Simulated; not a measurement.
# 1T-TiS2 monolayer in a perpendicular field

What dipole does a perpendicular field induce in the 1T-TiS2 monolayer? A positive field points along +c.

Main program and level: unnamed code; plane-wave DFT, PBE-D3(BJ), built-in PAW.

## 1. The structure

The cell holds 3 atoms: 2 S and 1 Ti. Cell: a = 3.410 Å, b = 3.410 Å, c = 37.214 Å, α = 90.0°, β = 90.0°, γ = 120.0°. Vacuum lies along c.

## 2. Relaxing the slab

The starting cell is a guess, so the in-plane lattice and the atoms are relaxed first, with the slab cut off from its images along the normal.

input.yaml

```yaml
crystal:
  lattice:
    - [3.41, 0.0, 0.0]
    - [-1.705, 2.9531466269, 0.0]
    - [0.0, 0.0, 37.2138828937]
  atoms:
    - { symbol: S, position: [0.6666666667, 0.3333333333, 0.4581623489] }
    - { symbol: Ti, position: [0.0, 0.0, 0.5] }
    - { symbol: S, position: [0.3333333333, 0.6666666667, 0.5418376511] }
  periodic: [true, true, false]
kpoints:
  mp_grid: { grid: [12, 12, 1] }
hamiltonian:
  xc: pbe
  dispersion: d3bj
scf:
  occupations: { method: fermi_dirac, width: 0.05 }
  convergence: { dr2_threshold: 1.0e-09 }
relax:
  f_tol: 0.004
  max_steps: 90
  cell: {}
output:
  write_potential: true
  write_density: true
  volumetric_format: npy
```

On the command line:

```sh
dft run input.yaml --threads 2 --pin off --max-ram 3072MiB --backend cpu --events-out ev --progress --plain --runs-dir out
```

Numbers of over 12 decimals in the logs are rounded to 6 here.

Output:

```text
Warning: relax.cell: scf.convergence.dr2_threshold = 1e-9 eV is looser than the 1.74445050681e-10 eV advised for a relaxation that steers and ends on the stress (1e-10 eV for each atom of the cell: 3, times the square of relax.cell.stress_2d_tol = 0.05 N/m over 13.1 Å (the atoms' height at the walk's start and 5 Å past either face), 3.813e-2 GPa, over a crystal's default 0.05). What an SCF threshold leaves in a stress goes as its square root, and in the free energy as the threshold itself, and one threshold admits the most on a small cell: [figures from the program's tests cut] Set scf.convergence.dr2_threshold to 1.74445050681e-10 eV or tighter. [rest of the remark cut]
Engine: dft, aarch64-unknown-linux-gnu
Pseudopotentials: kind: paw
Pseudopotential: S, paw, valence charge 6, recommended cutoff 420 eV (normal), S.paw
Pseudopotential: Ti, paw, valence charge 12, recommended cutoff 420 eV (normal), Ti.paw
Functional definition: PBE
  parameter kappa = 0.804
  parameter beta = 0.066725
  exchange = pbe_x(kappa = kappa, mu = beta*pi^2/3)
  correlation = pbe_c(beta = beta)
Crystal: 3 atoms, lattice volume = 374.752 Å³
Basis set: ecut = 420 eV, 7349 PW (Γ), exchange–correlation on 48×48×500 points (8 copies of the dense FFT grid, shifted against one another)
Bands: 16, of which v1, the nominal top of the filled ones, is band 12 counted from 1 (11 counted from 0)
Symmetry: 12 space group operations
Space group: P-3m1 (ITA 164), of the structure as read, at distance tolerance 7.2e-5 Å
k-points: 19 of 144
Non-local potential: S, projectors of the file, l = 0: 2, l = 1: 2, l = 2: 2
Non-local potential: Ti, projectors of the file, l = 0: 3, l = 1: 2, l = 2: 3, l = 3: 1
PAW form: soft (Blöchl's): semilocal exchange-correlation on the pseudo side does not see the compensation charge
PAW one-centre angular grid: S, 110 points (default); XC on 64 Gauss nodes
PAW one-centre angular grid: Ti, 590 points (default); XC on 64 Gauss nodes
Initial density: superposition of atomic densities (neutral atoms: chi_scale 0, normalization atom), corrected by the library's trained network
Initial wavefunctions: pseudopotential atomic-orbital guess
Functional: x = pbe(κ = 0.804, μ = 0.219515), c = pbe(β = 0.066725)
SCF iter   1: F=—  HF=-4308.275966 eV  |F-HF|=—  |Δ(HF+E_count)|=         —  Δρ=8.10e-4  dr2=3.51e-3  ethr=1.77e-3  ⟨swp⟩=12.1  Hψ=2554  notcnv=0
preconditioner: auto → LDOS  [metal: Δε(μ)=0.108 eV  Ē_g=6.577 eV  σ=0.050 eV  W_gap=0.43  n_scr=20 (ndim 8)  ℏωp=7.7 eV  f_vac=0.808  D(μ)=0.72/eV (n_scr^D=6)  β→1.0]
SCF iter   2: F=—  HF=-4308.277974 eV  |F-HF|=—  |Δ(HF+E_count)|=   2.01e-3  Δρ=1.06e-3  dr2=1.03e-2  ethr=1.46e-5  ⟨swp⟩=3.1  Hψ=899  notcnv=0
SCF iter   3: F=—  HF=-4308.277120 eV  |F-HF|=—  |Δ(HF+E_count)|=   8.54e-4  Δρ=3.43e-4  dr2=1.25e-3  ethr=1.46e-5  ⟨swp⟩=2.1  Hψ=499  notcnv=0
SCF iter   4: F=—  HF=-4308.277004 eV  |F-HF|=—  |Δ(HF+E_count)|=   1.16e-4  Δρ=7.61e-5  dr2=4.53e-5  ethr=5.20e-6  ⟨swp⟩=2.2  Hψ=447  notcnv=0
SCF iter   5: F=—  HF=-4308.276949 eV  |F-HF|=—  |Δ(HF+E_count)|=   5.56e-5  Δρ=1.18e-5  dr2=7.30e-7  ethr=1.89e-7  ⟨swp⟩=2.4  Hψ=515  notcnv=0
SCF iter   6: F=—  HF=-4308.276872 eV  |F-HF|=—  |Δ(HF+E_count)|=   7.70e-5  Δρ=3.58e-6  dr2=7.08e-8  ethr=3.04e-9  ⟨swp⟩=3.4  Hψ=688  notcnv=0
SCF iter   7: F=—  HF=-4308.276872 eV  |F-HF|=—  |Δ(HF+E_count)|=   5.25e-8  Δρ=1.56e-6  dr2=6.88e-9  ethr=2.95e-10  ⟨swp⟩=2.6  Hψ=499  notcnv=0
SCF iter   8: F=-4308.276872 eV  HF=-4308.276872 eV  |F-HF|=1.93e-9  |Δ(HF+E_count)|=   1.08e-8  Δρ=5.05e-7  dr2=9.29e-10  ethr=4.17e-12  ⟨swp⟩=11.6  Hψ=2365  notcnv=0
SCF 1 converged in 8 iterations: F = -4308.276872 eV  dr2 = 9.29e-10
  greatest PAW one-centre occupation: 0.999 electrons in one spin orbital (limit 2), on the Ti atom at site 1 (counted from 0), in its partial waves of l = 0
relax step   1: F+E_penalty+E_count = -4308.27687191 eV  Δ(F+E_penalty+E_count) = +0.000e0 eV  max|allowed force component| = 1.564e0 eV/Å  Δτ_max = 0.0000 Å  P = -4.189 N/m  Ω = 374.752 Å³  fix = [c, alpha, beta]  reactions: c -0.000 N/m  (8 SCF iters, accepted)
Crystal: 3 atoms, lattice volume = 376.258 Å³
Initial density: handed on by an earlier stage of this run
Initial wavefunctions: those handed on with the density
iter 1 solved again at ethr=1.12e-3 eV; its pass at ethr=3.10e-3 eV (dr2=2.68e-1 eV) is discarded
SCF iter   1: F=—  HF=-4308.520669 eV  |F-HF|=—  |Δ(HF+E_count)|=         —  Δρ=5.57e-3  dr2=3.21e-1  ethr=1.12e-3  ⟨swp⟩=2.0  Hψ=2938  notcnv=0
preconditioner: auto → LDOS  [insulator: Δε(μ)=0.484 eV  Ē_g=6.898 eV  σ=0.050 eV  W_gap=0.51  n_scr=20 (ndim 8)  ℏωp=7.7 eV  f_vac=0.821  D(μ)=0.40/eV (n_scr^D=4)  ε∞_Penn≈2.2  β→1.0]
SCF iter   2: F=—  HF=-4308.725321 eV  |F-HF|=—  |Δ(HF+E_count)|=   2.05e-1  Δρ=1.23e-2  dr2=1.66e0  ethr=1.12e-3  ⟨swp⟩=4.9  Hψ=795  notcnv=0  recentre
preconditioner: auto → Resta (q_TF=auto, 1.725 Å⁻¹)  ε∞=2.1  [insulator: Δε(μ)=0.620 eV  Ē_g=7.444 eV  σ=0.050 eV  W_gap=1.00  n_scr=20 (ndim 8)  ℏωp=7.7 eV  f_vac=0.819  D(μ)=0.00/eV (n_scr^D=0)  ε∞_Penn≈2.1  vacuum switching on, ρ_ref=4.0e-3 e/Å³  β→0.5]
SCF iter   3: F=—  HF=-4308.472288 eV  |F-HF|=—  |Δ(HF+E_count)|=   2.53e-1  Δρ=1.35e-3  dr2=8.44e-3  ethr=1.12e-3  ⟨swp⟩=4.1  Hψ=826  notcnv=0
SCF iter   4: F=—  HF=-4308.472933 eV  |F-HF|=—  |Δ(HF+E_count)|=   6.44e-4  Δρ=8.42e-4  dr2=3.11e-3  ethr=3.51e-5  ⟨swp⟩=2.7  Hψ=668  notcnv=0
SCF iter   5: F=—  HF=-4308.472443 eV  |F-HF|=—  |Δ(HF+E_count)|=   4.89e-4  Δρ=3.09e-4  dr2=6.45e-4  ethr=1.30e-5  ⟨swp⟩=3.4  Hψ=705  notcnv=0
SCF iter   6: F=—  HF=-4308.472365 eV  |F-HF|=—  |Δ(HF+E_count)|=   7.79e-5  Δρ=7.28e-5  dr2=2.06e-5  ethr=2.69e-6  ⟨swp⟩=2.5  Hψ=454  notcnv=0
SCF iter   7: F=—  HF=-4308.472396 eV  |F-HF|=—  |Δ(HF+E_count)|=   3.02e-5  Δρ=3.49e-5  dr2=3.82e-6  ethr=8.60e-8  ⟨swp⟩=3.4  Hψ=640  notcnv=0
SCF iter   8: F=—  HF=-4308.472394 eV  |F-HF|=—  |Δ(HF+E_count)|=   1.65e-6  Δρ=6.28e-6  dr2=1.43e-7  ethr=1.59e-8  ⟨swp⟩=2.5  Hψ=614  notcnv=0
SCF iter   9: F=—  HF=-4308.472312 eV  |F-HF|=—  |Δ(HF+E_count)|=   8.15e-5  Δρ=1.04e-6  dr2=4.91e-9  ethr=5.97e-10  ⟨swp⟩=2.8  Hψ=591  notcnv=0
SCF iter  10: F=-4308.472312 eV  HF=-4308.472312 eV  |F-HF|=4.46e-11  |Δ(HF+E_count)|=  4.47e-10  Δρ=2.70e-7  dr2=2.24e-10  ethr=4.17e-12  ⟨swp⟩=12.8  Hψ=2727  notcnv=0
SCF 2 converged in 10 iterations: F = -4308.472312 eV  dr2 = 2.24e-10
relax step   2: F+E_penalty+E_count = -4308.47231240 eV  Δ(F+E_penalty+E_count) = -1.954e-1 eV  max|allowed force component| = 6.449e-1 eV/Å  Δτ_max = 0.1966 Å  P = +0.327 N/m  Ω = 376.258 Å³  energy of the carried Pulay correction = -1.112e-5 eV  fix = [c, alpha, beta]  reactions: c +0.000 N/m  (10 SCF iters, accepted)
Crystal: 3 atoms, lattice volume = 370.943 Å³
Basis set: ecut = 420 eV, 7301 PW (Γ), exchange–correlation on 48×48×500 points (8 copies of the dense FFT grid, shifted against one another)
iter 1 solved again at ethr=1.08e-4 eV; its pass at ethr=3.10e-3 eV (dr2=2.59e-2 eV) is discarded
SCF iter   1: F=—  HF=-4308.516465 eV  |F-HF|=—  |Δ(HF+E_count)|=         —  Δρ=1.71e-3  dr2=2.38e-2  ethr=1.08e-4  ⟨swp⟩=2.1  Hψ=2857  notcnv=0
preconditioner: auto → LDOS  [insulator: Δε(μ)=0.388 eV  Ē_g=6.981 eV  σ=0.050 eV  W_gap=0.63  n_scr=20 (ndim 8)  ℏωp=7.7 eV  f_vac=0.813  D(μ)=0.43/eV (n_scr^D=4)  ε∞_Penn≈2.2  β→1.0]
SCF iter   2: F=—  HF=-4308.530628 eV  |F-HF|=—  |Δ(HF+E_count)|=   1.42e-2  Δρ=3.91e-3  dr2=1.46e-1  ethr=9.93e-5  ⟨swp⟩=4.0  Hψ=727  notcnv=0  recentre
SCF iter   3: F=—  HF=-4308.513742 eV  |F-HF|=—  |Δ(HF+E_count)|=   1.69e-2  Δρ=7.75e-4  dr2=4.58e-3  ethr=9.93e-5  ⟨swp⟩=3.3  Hψ=679  notcnv=0
SCF iter   4: F=—  HF=-4308.513366 eV  |F-HF|=—  |Δ(HF+E_count)|=   3.77e-4  Δρ=1.59e-4  dr2=8.51e-5  ethr=1.91e-5  ⟨swp⟩=2.7  Hψ=506  notcnv=0
SCF iter   5: F=—  HF=-4308.513299 eV  |F-HF|=—  |Δ(HF+E_count)|=   6.63e-5  Δρ=4.07e-5  dr2=4.00e-6  ethr=3.55e-7  ⟨swp⟩=3.1  Hψ=657  notcnv=0
SCF iter   6: F=—  HF=-4308.513299 eV  |F-HF|=—  |Δ(HF+E_count)|=   5.14e-7  Δρ=1.61e-5  dr2=7.78e-7  ethr=1.67e-8  ⟨swp⟩=3.4  Hψ=653  notcnv=0
SCF iter   7: F=—  HF=-4308.513222 eV  |F-HF|=—  |Δ(HF+E_count)|=   7.68e-5  Δρ=4.10e-6  dr2=4.91e-8  ethr=3.24e-9  ⟨swp⟩=2.6  Hψ=571  notcnv=0
SCF iter   8: F=—  HF=-4308.513222 eV  |F-HF|=—  |Δ(HF+E_count)|=  3.29e-10  Δρ=1.32e-6  dr2=3.69e-9  ethr=2.05e-10  ⟨swp⟩=3.1  Hψ=670  notcnv=0
SCF iter   9: F=-4308.513222 eV  HF=-4308.513222 eV  |F-HF|=3.44e-10  |Δ(HF+E_count)|=   1.37e-9  Δρ=2.33e-7  dr2=1.23e-10  ethr=4.17e-12  ⟨swp⟩=11.7  Hψ=2345  notcnv=0
SCF 3 converged in 9 iterations: F = -4308.513222 eV  dr2 = 1.23e-10
relax step   3: F+E_penalty+E_count = -4308.51322194 eV  Δ(F+E_penalty+E_count) = -4.091e-2 eV  max|allowed force component| = 5.554e-2 eV/Å  Δτ_max = 0.0663 Å  P = -0.762 N/m  Ω = 370.943 Å³  energy of the carried Pulay correction = +2.834e-5 eV  fix = [c, alpha, beta]  reactions: c -0.000 N/m  (9 SCF iters, accepted)
[...]
relax step   4: F+E_penalty+E_count = -4308.51593651 eV  Δ(F+E_penalty+E_count) = -2.715e-3 eV  max|allowed force component| = 2.397e-2 eV/Å  Δτ_max = 0.0042 Å  P = -0.260 N/m  Ω = 367.439 Å³  energy of the carried Pulay correction = +5.467e-5 eV  fix = [c, alpha, beta]  reactions: c -0.000 N/m  (8 SCF iters, accepted)
[...]
relax step   5: F+E_penalty+E_count = -4308.51626958 eV  Δ(F+E_penalty+E_count) = -3.331e-4 eV  max|allowed force component| = 2.110e-3 eV/Å  Δτ_max = 0.0008 Å  P = -0.004 N/m  Ω = 365.912 Å³  energy of the carried Pulay correction = +6.622e-5 eV  fix = [c, alpha, beta]  reactions: c -0.000 N/m  (7 SCF iters, accepted)
Initial wavefunctions: pseudopotential atomic-orbital guess (no wavefunctions were taken with the density)
iter 1 solved again at ethr=4.97e-7 eV; its pass at ethr=3.10e-3 eV (dr2=1.19e-4 eV) is discarded
SCF iter   1: F=—  HF=-4308.516315 eV  |F-HF|=—  |Δ(HF+E_count)|=         —  Δρ=6.38e-6  dr2=2.07e-8  ethr=4.97e-7  ⟨swp⟩=5.0  Hψ=3852  notcnv=0
eigensolver tolerance schedule: the retry pair's looser diagonalisation over-reported the residual by 5751.69 of it (diagonalisation noise at 11.82 of the residual, at the tolerance the schedule requests for it); recorded, not acted on — ethr = c·dr2/N_el stays at c = 1.0e-1
preconditioner: auto → LDOS  [insulator: Δε(μ)=0.350 eV  Ē_g=7.005 eV  σ=0.050 eV  W_gap=0.70  n_scr=20 (ndim 8)  ℏωp=7.8 eV  f_vac=0.814  D(μ)=0.45/eV (n_scr^D=4)  ε∞_Penn≈2.2  β→1.0]
SCF iter   2: F=—  HF=-4308.516192 eV  |F-HF|=—  |Δ(HF+E_count)|=   1.23e-4  Δρ=1.60e-6  dr2=9.23e-9  ethr=8.64e-11  ⟨swp⟩=5.3  Hψ=1083  notcnv=0
SCF iter   3: F=—  HF=-4308.516192 eV  |F-HF|=—  |Δ(HF+E_count)|=  8.00e-10  Δρ=1.26e-6  dr2=1.44e-8  ethr=3.85e-11  ⟨swp⟩=3.0  Hψ=596  notcnv=0
SCF iter   4: F=-4308.516192 eV  HF=-4308.516192 eV  |F-HF|=1.91e-11  |Δ(HF+E_count)|=  3.12e-10  Δρ=2.42e-7  dr2=5.52e-10  ethr=4.17e-12  ⟨swp⟩=13.4  Hψ=2737  notcnv=0
SCF 6 converged in 4 iterations: F = -4308.516192 eV  dr2 = 5.52e-10
relax step   6: F+E_penalty+E_count = -4308.51619219 eV  Δ(F+E_penalty+E_count) = +7.739e-5 eV  max|allowed force component| = 2.133e-3 eV/Å  Δτ_max = 0.0000 Å  P = -0.003 N/m  Ω = 365.912 Å³  fix = [c, alpha, beta]  reactions: c -0.000 N/m  stress off target by 2.60e-3 N/m on what of the cell is left free  SCF on the basis re-selected at this cell (its energy is not comparable with the rows above)  (4 SCF iters)
basis re-selected at this cell: Δ(F+E_penalty+E_count) = +7.739e-5 eV, ΔP = +0.001 N/m vs the last step (what re-selecting the basis moved, of the pressure what is left beyond the Pulay correction that the steps carried, after the strain that the cell walked since its last selection, with what the two solves' SCF thresholds leave and, on support functions, any second-order correction that the steps lacked; it is no m [...]
SCF converged after 4 iterations
Free energy (F): -4308.516192 eV
Harris-Foulkes:  -4308.516192 eV  (|F-HF|=1.91e-11)
Internal energy: -4308.512337 eV  (E = F + TS)
E sigma→0 (E₀):  -4308.514264 eV
Entropy (-TS):   -0.003856 eV (-1.285 meV/atom)
Fermi energy:    -5.762709 eV
--- Per-component energies (eV) ---
  E_band       = -539.939154
  E_kinetic    = 485.828549
  E_local      = -43595.367083  (includes V_loc(G=0)·N_el)
  E_nonlocal   = 62.713709
  E_hartree    = 21491.682766
  E_xc         = -292.545203
  E_vxc        = -297.891350  (∫ρ·V_xc dr)
  E_paw        = -2246.857123  (= ΣΔE_a)
  E_vpaw       = -178.586496  (= ΣTr[D̂ρ^β])
  E_aug_tail   = 0.000136  (compensation charges beyond the density's cutoff)
  E_ewald      = 19786.864338
  E_disp       = -0.832426  (pairwise vdW)
  E_smearing   = -0.003856  (= −TS)
  E_closure    = -0.000000  (closes the sum)
  Σ components = -4308.516192   (vs F -4308.516192, Δ=0.00e0)
--- Forces (eV/Å), atoms counted from 1 ---
  atom   1  S      0.00000000     0.00000000    -0.00213255
  atom   2  Ti     0.00000000     0.00000000     0.00000000
  atom   3  S      0.00000000    -0.00000000     0.00213255
  max |Σ_I F_I| component: 3.70e-17 eV/Å
--- 2D stress c σ (N/m, compression-positive) ---
       -0.002599       0.000000      -0.000000
        0.000000      -0.002599      -0.000000
       -0.000000      -0.000000      -0.000000
  P = ½ c Tr σ = -0.0026 N/m
--- Band table (eV; the first three rows and the last of 19) ---
  k-point 0: bands = [... 8 lower, -8.4610, -7.2566, -5.6478, -5.6478, -5.2530, -5.2530, -4.6809, -2.0534]
  k-point 1: bands = [... 8 lower, -8.4323, -7.0299, -6.3809, -6.0691, -5.0851, -4.8482, -4.4994, -2.3543]
  k-point 2: bands = [... 8 lower, -8.3674, -7.5387, -6.7701, -6.5628, -5.1691, -4.4198, -4.1987, -2.7800]
  k-point 18: bands = [... 8 lower, -9.8323, -8.4621, -8.2001, -8.2001, -4.5005, -4.0744, -4.0744, -2.4401]
  the weakly bound empty levels are not read free of the cell's end (no_gap_told)
--- Relaxed structure (5 steps of the walk, 5 accepted, 1 SCFs on fresh bases) ---
  F+E_penalty+E_count = -4308.51619219 eV   max|allowed force component| = 2.133e-3 eV/Å   (the final SCF, on the basis selected at the relaxed cell)
  cell:  # Å, volume = 365.9115 Å³
    - [3.369537, 0, 0]
    - [-1.684769, 2.918105, 0]
    - [0, 0, 37.2138828937]
  atoms:
    - { symbol: S, position: [0.666667, 0.333333, 0.461528] }
    - { symbol: Ti, position: [0, 0, 0.5] }
    - { symbol: S, position: [0.333333, 0.666667, 0.538472] }
```

Elapsed: 26 s, on 2 threads of Arm Neoverse V2, shared host; peak memory 0.58 GiB; 49 s of CPU time.

The steps of the relaxation:

```
step  energy less that of the first step (eV)  largest force component (eV/Å)  volume (Å³)
   1                                   0.0000                          1.5644       374.75
   2                                  -0.1954                          0.6449       376.26
   3                                  -0.2363                          0.0555       370.94
   4                                  -0.2391                          0.0240       367.44
   5                                  -0.2394                          0.0021       365.91
  6*                                  -0.2393                          0.0021       365.91
```

Relaxation steps marked * repeat the geometry before them on a plane-wave basis chosen anew for their cell, so energy and pressure can jump there.

The run keeps the 12 symmetry operations that it works with, so distortions that break them were not tested.

```
cell as run  before  after  change
      a (Å)   3.410  3.370  -1.2 %
      b (Å)   3.410  3.370  -1.2 %
```

The atoms that moved most (Å, along periodic axes as changes of fractional coordinates times the final cell, across vacuum about the mean position):

```csv
atom,dx,dy,dz,length
S1,0.000,0.000,0.125,0.125
S3,0.000,0.000,-0.125,0.125
```

Final coordinates:

```xyz
3
Lattice="3.3695 0.0000 0.0000 -1.6848 2.9181 0.0000 0.0000 0.0000 37.2139" Properties=species:S:1:pos:R:3
S     1.6848    0.9727   17.1753
Ti    0.0000    0.0000   18.6069
S     0.0000    1.9454   20.0386
```

This step gave:

```yaml
energy_at_zero_smearing: -4308.5143 eV
```

The lattice constant a goes from 3.410 to 3.370 Å.

(Continued in part 2 of 2.)

[Logs are printed without paths, hosts, clocks, repeated set-up lines and the standing remarks that a program may print on its own settings, such as how far it seeks lower states.]

[Hosts, paths, dates, database ids (printed as entryN), source tags and the programs' standing remarks are cut or masked in the printed files.]

[Maps of the electrostatic potential energy from the program leave out the sawtooth potential of an applied field or a dipole correction, so their vacuum need not be flat; planar profiles and work functions include it.]
